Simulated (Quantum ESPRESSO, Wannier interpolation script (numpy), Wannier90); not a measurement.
# 2H FeI2 monolayer: anisotropy of the anomalous Hall effect, part 2 of 2

The moments of 2H FeI2 monolayer are set along different axes. Does the Hall vector follow them, and does its size change?

Quantum ESPRESSO and Wannier90; PBE, plane waves, spinors with spin–orbit coupling; Wannier interpolation.

So far. Step 3 (Relaxation): Over 10 geometries the lattice constant goes from 3.714 to 3.821 Å and the thickness between the outer atoms from 3.59 to 3.55 Å; the total force ends at 0.0014 eV/Å. Step 4 (SCF on spinors, Quantum ESPRESSO): The run ends ferromagnetic, in the typed pattern.

### 8. Interpolation on dense meshes

Level of this step: Wannier interpolation of PBE plane-wave DFT on spinors with spin-orbit coupling, PseudoDojo norm-conserving fully relativistic potentials; rigid bands, intrinsic parts; majority spin along the axis (Wannier interpolation script (numpy)).

The Berry curvature peaks sharply where spin–orbit coupling splits states near the Fermi energy, so the sum is repeated on finer meshes, and a temperature smooths the occupation step.

A script takes Wannier90's subspace and gauge as they are, with no iterations of its own, and reads the exact spin matrices. Pairs of states closer than 0.02 eV are damped in the spin and orbital sums (the key broadening serves the optics alone). Meshes are rounded to multiples of the Wannier mesh, and the results are averaged over the point group, which imposes its zeros and equalities. The cell holds 16.5 Å along the normal, vacuum included. Logs give S/cm of that cell; tables and results give the sheet's conductance, and components with a current or field along the normal have no meaning. The axis is that of the majority spin, which the programs print as a positive magnetization.

berry.in reads:

```
seed = w
model = wannier90
reduce_mesh = true
fermi_energy = 0.20528
temperature = 100
threads = 4
moments = 0.000 0.000 3.404  -0.000 0.000 0.184  0.000 -0.000 0.184
meshes = 48 48 1  104 104 1  160 160 1
outer_window = -13.94 17.28
frozen_window = -13.94 3.24
broadening = 0.05
plane = -0.5 -0.5 -0.0  1 0 0  0 1 0
plane_points = 61
filled_bands = 22
```

The run is started by

```sh
$ python berry.py berry.in
```

What it wrote:

```text
Wannier interpolation of Berry-phase quantities

 bands 94, functions 28, k-points 16 (4 4 1), neighbours 8
 states in the outer window: 82 to 93; frozen: 26 to 28
 subspace: Omega_I = 33.0415 A^2 [...]; least singular value of the projections 3.71e-01; [...]; share on the trial orbitals 0.9483
 total spread 45.7821 A^2
   n      centre (A)                     spread (A^2)
   1    0.0000    0.0000    8.2550     3.8672
   2    0.0000    0.0000    8.2550     3.2697
   3    0.0000    0.0000    8.2550     0.5853
   4    0.0000    0.0000    8.2550     0.8227
   5    0.0000   -0.0028    8.2550     0.5447
   6    0.0000   -0.0038    8.2550     0.7512
[...]
sums are averaged over 12 operations of the point group (6 with time reversal)
 model ready after 1 s

 anomalous Hall conductivity at the Fermi level (S/cm)
   mesh            T = 0: yz          zx          xy    |  T: yz          zx          xy       seconds   points summed
   48   48    1          0.0         0.0        -1.8  |         0.0         0.0        -9.9       1.0      2304
  104  104    1          0.0         0.0         0.0  |         0.0         0.0        -8.4       0.8      2016
  160  160    1          0.0         0.0         0.0  |         0.0         0.0        -8.3       1.9      4592
 mesh 48 48 1: spin Hall z:xy x:yz y:zx      -8.5      -0.9       0.8; orbital     161.1      -4.3     101.4; Nernst   0.000   0.000  -0.188
 mesh 104 104 1: spin Hall z:xy x:yz y:zx      -7.9      -0.9       0.8; orbital     162.4      -4.3     100.9; Nernst   0.000   0.000  -0.179
 mesh 160 160 1: spin Hall z:xy x:yz y:zx      -7.8      -0.9       0.8; orbital     162.4      -4.3     100.9; Nernst   0.000   0.000  -0.186
 largest part removed by the averaging on the shifted mesh 48 48 1 (noise of model and mesh): ahc 0, shc 0, ohc 0

 at the Fermi level, T = 100 K: states below 22.000, density of states 0.026 /eV a cell
 anomalous Nernst conductivity yz zx xy (A/(m K)):     0.000     0.000    -0.186
 plasma energies xx yy zz (eV):    0.075    0.075    0.000
 spin moment of the model (muB):    0.000    0.000    3.983
 orbital moment about the atoms (muB):   0.0000   0.0000   0.2067
 spin Hall conductivity ((hbar/e) S/cm); rows current, columns field
   x         0.0        0.0        0.0
             0.0        0.0       -0.9
             0.0       -0.8        0.0
   y         0.0        0.0        0.9
             0.0        0.0        0.0
             0.8        0.0        0.0
   z         0.0       -7.8        0.0
             7.8        0.0        0.0
             0.0        0.0        0.0
 orbital (atom-centred) Hall conductivity ((hbar/e) S/cm); rows current, columns field
   x         0.0        0.0        0.0
             0.0        0.0       -4.3
             0.0     -100.9        0.0
   y         0.0        0.0        4.3
             0.0        0.0        0.0
           100.9        0.0        0.0
   z         0.0      162.4        0.0
          -162.4        0.0        0.0
             0.0        0.0        0.0
[...]
curvature map on 61 x 61 points: largest |Omega| x y z (A^2)        0.0        0.0      708.0

 hybrid Wannier centres of the lowest 22 bands of the model
   normal  place   least direct gap (eV)   Chern number
   b3      0.0          0.063                  0

 done after 7 s
```

Wall time 7.1 s (4 threads of Arm Neoverse V1, shared host); peak memory 0.14 GiB; 17 s of CPU time.

The model follows the run's bands within 1.54 eV of the Fermi energy to 15 meV r.m.s. and 73 meV at worst, inside the 50 and 400 meV that were set as limits.

On the meshes from coarse to fine the Hall conductance at 100 K reads -0.042, -0.036 and -0.035 e²/h. The value is small.

On the meshes from coarse to fine the spin Hall component z:xy at 100 K reads -0.036, -0.034 and -0.033 (hbar/e) e²/h. The value is small.

The flow of the hybrid Wannier centres of the lowest 22 bands gives Chern number 0.

T = 100 K, mesh [160, 160, 1]. The anomalous Hall conductivity, xy by shift of the Fermi energy, zero at the neutral filling:

shift of the Fermi energy (eV), anomalous Hall conductivity, xy (e²/h) and a bar from the least value:
```
    -1.50      -0.35 #########
    -1.40      -0.51 #######
    -1.30      -0.69 ####
    -1.20      -0.79 ##
    -1.10      -0.76 ##
    -1.00      -0.50 #######
    -0.90       0.86 ##############################
    -0.80      -0.90 
    -0.65      -0.84 #
    -0.55      -0.63 #####
    -0.45      -0.51 #######
    -0.35      -0.53 ######
    -0.25      -0.59 #####
    -0.15      -0.38 #########
    -0.05      -0.29 ##########
     0.00      -0.04 ###############
     0.05      -0.07 ##############
     0.15      -0.12 #############
     0.25      -0.03 ###############
     0.35      -0.31 ##########
     0.45      -0.04 ###############
     0.55       0.23 ###################
     0.65       0.25 ####################
     0.80       0.49 ########################
     0.90       0.70 ###########################
     1.00       0.85 ##############################
     1.10       0.79 #############################
     1.20       0.21 ###################
     1.30       0.18 ##################
     1.40      -0.09 ##############
     1.50       0.00 ###############
```

T = 100 K, mesh [160, 160, 1]. Table of spin Hall conductivity, z:xy by shift of the Fermi energy, zero at the neutral filling:

shift of the Fermi energy (eV), spin Hall conductivity, z:xy ((hbar/e) e²/h) and a bar from the least value:
```
    -1.50      0.565 ##############################
    -1.40      0.531 #############################
    -1.30      0.519 #############################
    -1.20      0.491 ############################
    -1.10      0.438 ##########################
    -1.00      0.275 #####################
    -0.90     -0.419 
    -0.80      0.441 ##########################
    -0.65      0.409 #########################
    -0.55      0.303 ######################
    -0.45      0.172 ##################
    -0.35      0.136 #################
    -0.25      0.103 ################
    -0.15     -0.168 ########
    -0.05     -0.153 ########
     0.00     -0.033 ############
     0.05     -0.048 ###########
     0.15     -0.068 ###########
     0.25     -0.021 ############
     0.35     -0.131 #########
     0.45     -0.040 ############
     0.55      0.080 ###############
     0.65      0.103 ################
     0.80      0.222 ####################
     0.90      0.318 ######################
     1.00      0.393 #########################
     1.10      0.368 ########################
     1.20      0.098 ################
     1.30      0.099 ################
     1.40     -0.065 ###########
     1.50     -0.022 ############
```

### 9. SCF on spinors, Quantum ESPRESSO

The moments are set along another axis, and the chain is run anew.

Starting order: parallel moments, majority spin along (1.00, 0.00, 0.00).

scf.in reads:

```
&control
  calculation = 'scf', prefix = 'w', outdir = './tmp', pseudo_dir = './pseudo'
/
&system
  ibrav = 0, nat = 3, ntyp = 2
  ecutwfc = 77
  occupations = 'smearing', smearing = 'fd', degauss = 0.003675
  nbnd = 39
  noncolin = .true., lspinorb = .true.
  starting_magnetization(1) = 0.375, angle1(1) = 90.0000, angle2(1) = 0.0000
/
&electrons
  conv_thr = 1e-09, mixing_beta = 0.4, mixing_mode = 'plain', electron_maxstep = 100
/
CELL_PARAMETERS angstrom
 3.82139210 0.00000000 0.00000000
 -1.91069605 3.30942264 0.00000000
 0.00000000 0.00000000 16.51000000
ATOMIC_SPECIES
 Fe 1.0 Fe.upf
 I 1.0 I.upf
ATOMIC_POSITIONS crystal
 Fe 0.00000000 0.00000000 0.50000000
 I 0.33333333 0.66666667 0.60765454
 I 0.33333333 0.66666667 0.39234546
K_POINTS automatic
 6 6 1 0 0 0
```

The run is started by

```sh
$ OMP_NUM_THREADS=1 mpirun -n 4 pw.x -nk 4 -in scf.in > scf.out
```

What it wrote:

```text
[excerpt: banner, timings and solver notes left out]
[banner, memory and clock lines left out]
     bravais-lattice index     =            0
     lattice parameter (alat)  =       7.2214  a.u.
     unit-cell volume          =    1409.0211 (a.u.)^3
     number of atoms/cell      =            3
     number of atomic types    =            2
     number of electrons       =        30.00
[...]
xc contribution           =     -51.53012882 Ry
     ewald contribution        =     180.09615729 Ry
     total magnetization       =     3.97    -0.00    -0.00 Bohr mag/cell
     absolute magnetization    =     4.05 Bohr mag/cell
     convergence has been achieved in  14 iterations
     XML data file, charge density, pseudopotentials, collected wavefunctions
                                        0.00s GPU  (     293 calls)
                                        0.00s GPU  (     293 calls)
[key lines of the parts left out:]
!    total energy              =    -302.43195099 Ry
the Fermi energy is     0.1813 ev
```

It took 2.9 min on 4 MPI ranks; 12 min of CPU time.

This step gave:

| Quantity | Value |
| --- | --- |
| Fermi energy | 0.1813 eV |
| magnetization | 3.97, 0, 0 μB |
| absolute magnetization | 4.05 μB |

The run ends ferromagnetic, in the typed pattern.

### 10. Wannier90

Wannier90 is run for this member, with no localisation steps.

w.win reads:

```
num_wann = 28
num_bands = 94
exclude_bands = 1-8
dis_win_max = 17.28
dis_froz_max = 3.25
dis_num_iter = 100
dis_conv_tol = 1e-7
dis_mix_ratio = 0.8
num_iter = 0
conv_tol = 1e-6
conv_window = 4
num_print_cycles = 50
guiding_centres = true
spinors = true
spn_formatted = true
write_u_matrices = true
begin projections
f=0.000000,0.000000,0.500000:s;d
f=0.333333,0.666667,0.607655:s;p
f=0.333333,0.666667,0.392345:s;p
end projections
begin unit_cell_cart
ang
 3.82139210 0.00000000 0.00000000
 -1.91069605 3.30942264 0.00000000
 0.00000000 0.00000000 16.51000000
end unit_cell_cart
begin atoms_frac
Fe 0.00000000 0.00000000 0.50000000
I 0.33333333 0.66666667 0.60765454
I 0.33333333 0.66666667 0.39234546
end atoms_frac
mp_grid = 4 4 1
begin kpoints
 0.0000000000 0.0000000000 0.0000000000
 0.0000000000 0.2500000000 0.0000000000
 0.0000000000 0.5000000000 0.0000000000
 ... (the rest of the uniform mesh)
end kpoints
```

The run is started by

```sh
$ OMP_NUM_THREADS=1 mpirun -n 4 wannier90.x w > wannier90.out
```

What it wrote:

```text
[excerpt: banners, tables of k-points and intermediate centres left out]
                                    SYSTEM
                                    ------
                              Lattice Vectors (Ang)
                    a_1     3.821392   0.000000   0.000000
                    a_2    -1.910696   3.309423   0.000000
                    a_3     0.000000   0.000000  16.510000
                   Unit Cell Volume:     208.79539  (Ang^3)
                        Reciprocal-Space Vectors (Ang^-1)
                    b_1     1.644214   0.949287  -0.000000
[...]
 All done: wannier90 exiting
```

Numbers from this step:

```
gauge-invariant spread : 33.03 Å²
diagonal spread        : 0.3259 Å²
off-diagonal spread    : 12.39 Å²
total spread           : 45.75 Å²
```

Interpolated by postw90 (geninterp) along a path through the zone, the model misses the run's bands near the Fermi energy by 14 meV r.m.s. (56 meV at most).

### 11. Berry-phase sums

The same sums are made on Wannier90's model.

berry.in reads:

```
seed = w
model = wannier90
reduce_mesh = true
fermi_energy = 0.18128
temperature = 100
threads = 4
moments = 3.405 0.000 -0.000  0.186 0.000 0.000  0.186 0.000 -0.000
meshes = 48 48 1  104 104 1  160 160 1
outer_window = -13.94 17.28
frozen_window = -13.94 3.25
broadening = 0.05
plane = -0.5 -0.5 -0.0  1 0 0  0 1 0
plane_points = 61
filled_bands = 22
```

The run is started by

```sh
$ python berry.py berry.in
```

What it wrote:

```text
Wannier interpolation of Berry-phase quantities

 bands 94, functions 28, k-points 16 (4 4 1), neighbours 8
 states in the outer window: 82 to 93; frozen: 26 to 28
 subspace: Omega_I = 33.0330 A^2 [...]; least singular value of the projections 3.71e-01; [...]; share on the trial orbitals 0.9484
 total spread 45.7501 A^2
   n      centre (A)                     spread (A^2)
   1    0.0000    0.0003    8.2550     3.5573
   2    0.0000    0.0003    8.2550     3.5573
   3    0.0000    0.0000    8.2550     0.7044
   4    0.0000    0.0000    8.2550     0.7044
   5    0.0000   -0.0033    8.2550     0.6478
   6    0.0000   -0.0033    8.2550     0.6478
[...]
sums are averaged over 4 operations of the point group (2 with time reversal)
 model ready after 1 s

 anomalous Hall conductivity at the Fermi level (S/cm)
   mesh            T = 0: yz          zx          xy    |  T: yz          zx          xy       seconds   points summed
   48   48    1          0.0         0.0         0.0  |         0.0         0.0         0.0       1.0      2304
  104  104    1          0.0         0.0         0.0  |         0.0         0.0         0.0       1.2      2928
  160  160    1          0.0         0.0         0.0  |         0.0         0.0         0.0       2.7      6736
 mesh 48 48 1: spin Hall z:xy x:yz y:zx      -5.7       2.1       2.6; orbital     170.4      -4.7     101.2; Nernst   0.000   0.000   0.000
 mesh 104 104 1: spin Hall z:xy x:yz y:zx      -5.7       2.1       2.6; orbital     170.4      -4.7     101.2; Nernst   0.000   0.000   0.000
 mesh 160 160 1: spin Hall z:xy x:yz y:zx      -5.7       2.1       2.6; orbital     170.4      -4.7     101.2; Nernst   0.000   0.000   0.000
 largest part removed by the averaging on the shifted mesh 48 48 1 (noise of model and mesh): ahc 0, shc 0, ohc 0

 at the Fermi level, T = 100 K: states below 22.000, density of states 0.002 /eV a cell
[...]
plasma energies xx yy zz (eV):    0.016    0.016    0.000
 spin moment of the model (muB):    3.973    0.000    0.000
 orbital moment about the atoms (muB):   0.1304   0.0000   0.0000
 spin Hall conductivity ((hbar/e) S/cm); rows current, columns field
   x         0.0        0.0        0.0
             0.0        0.0        2.1
             0.0       -3.2        0.0
   y         0.0        0.0        2.4
             0.0        0.0        0.0
             2.6        0.0        0.0
   z         0.0       -5.7        0.0
             6.3        0.0        0.0
             0.0        0.0        0.0
 orbital (atom-centred) Hall conductivity ((hbar/e) S/cm); rows current, columns field
   x         0.0        0.0        0.0
             0.0        0.0       -4.7
             0.0     -100.9        0.0
   y         0.0        0.0        5.5
             0.0        0.0        0.0
           101.2        0.0        0.0
   z         0.0      170.4        0.0
          -170.7        0.0        0.0
             0.0        0.0        0.0
[...]
curvature map on 61 x 61 points: largest |Omega| x y z (A^2)        0.9        0.2      137.2

 hybrid Wannier centres of the lowest 22 bands of the model
   normal  place   least direct gap (eV)   Chern number
   b3      0.0          0.127                  0

 done after 8 s
```

The job ended after 8.2 s (4 threads; peak memory 0.14 GiB).

The model follows the run's bands within 1.57 eV of the Fermi energy to 14 meV r.m.s. and 56 meV at worst, inside the 50 and 400 meV that were set as limits.

The flow of the hybrid Wannier centres of the lowest 22 bands gives Chern number 0.

The magnetic point group allows no Hall current in the plane, so the Hall and Nernst sums vanish at every filling.

### 12. The runs together

| run | Hall conductance, xy (e²/h) | miss along the path near the Fermi energy, r.m.s. (eV) |
| --- | --- | --- |
| spin along (0.00, 0.00, 1.00) | -0.035 | 0.0146 |
| spin along (1.00, 0.00, 0.00) | 0 | 0.0135 |

| run | least direct gap of the model (eV) | Chern number |
| --- | --- | --- |
| spin along (0.00, 0.00, 1.00) | 0.063 | 0 |
| spin along (1.00, 0.00, 0.00) | 0.127 | 0 |

### 13. Outcome

```json
{
 "Hall conductance, xy, spin along (0.00, 0.00, 1.00)": "-0.035 e²/h",
 "Hall conductance, xy, spin along (1.00, 0.00, 0.00)": "0 e²/h"
}
```

In words: The sheet's Hall conductance is -0.035 e²/h with the spin along the normal and 0 e²/h with it in the plane, where the symmetry of this direction forbids it at every filling. The Chern number of the lowest bands stays 0 over the series. The free energy is lowest for spin along (1.00, 0.00, 0.00), by 3.9 meV a cell; on these meshes that difference is a rough guide at best. Only the intrinsic part is computed; wherever there are carriers, scattering adds side-jump and skew parts of either sign. The typed magnetic state was kept; it was not shown to be the lowest, and a real sample may order otherwise. Without a Hubbard U, semilocal functionals describe the d shells of such compounds poorly.

[Logs and program files are shortened in this print: banners, set-up blocks, solver, clock and traceback lines can be left out without a mark of their own.]

[Logs are printed without paths, hosts, clocks, repeated set-up lines and the standing remarks that a program may print on its own settings, such as how far it seeks lower states.]

[Hosts, paths, dates, database ids (printed as entryN), source tags and the programs' standing remarks are cut or masked in the printed files.]

[Where a cell is said to come from a database of computed structures, the database is the Materials Project.]

[Lattice constants of own cells that a recipe calls measured were typed without a cited source.]

[This study's Quantum ESPRESSO runs used version 7.5.]
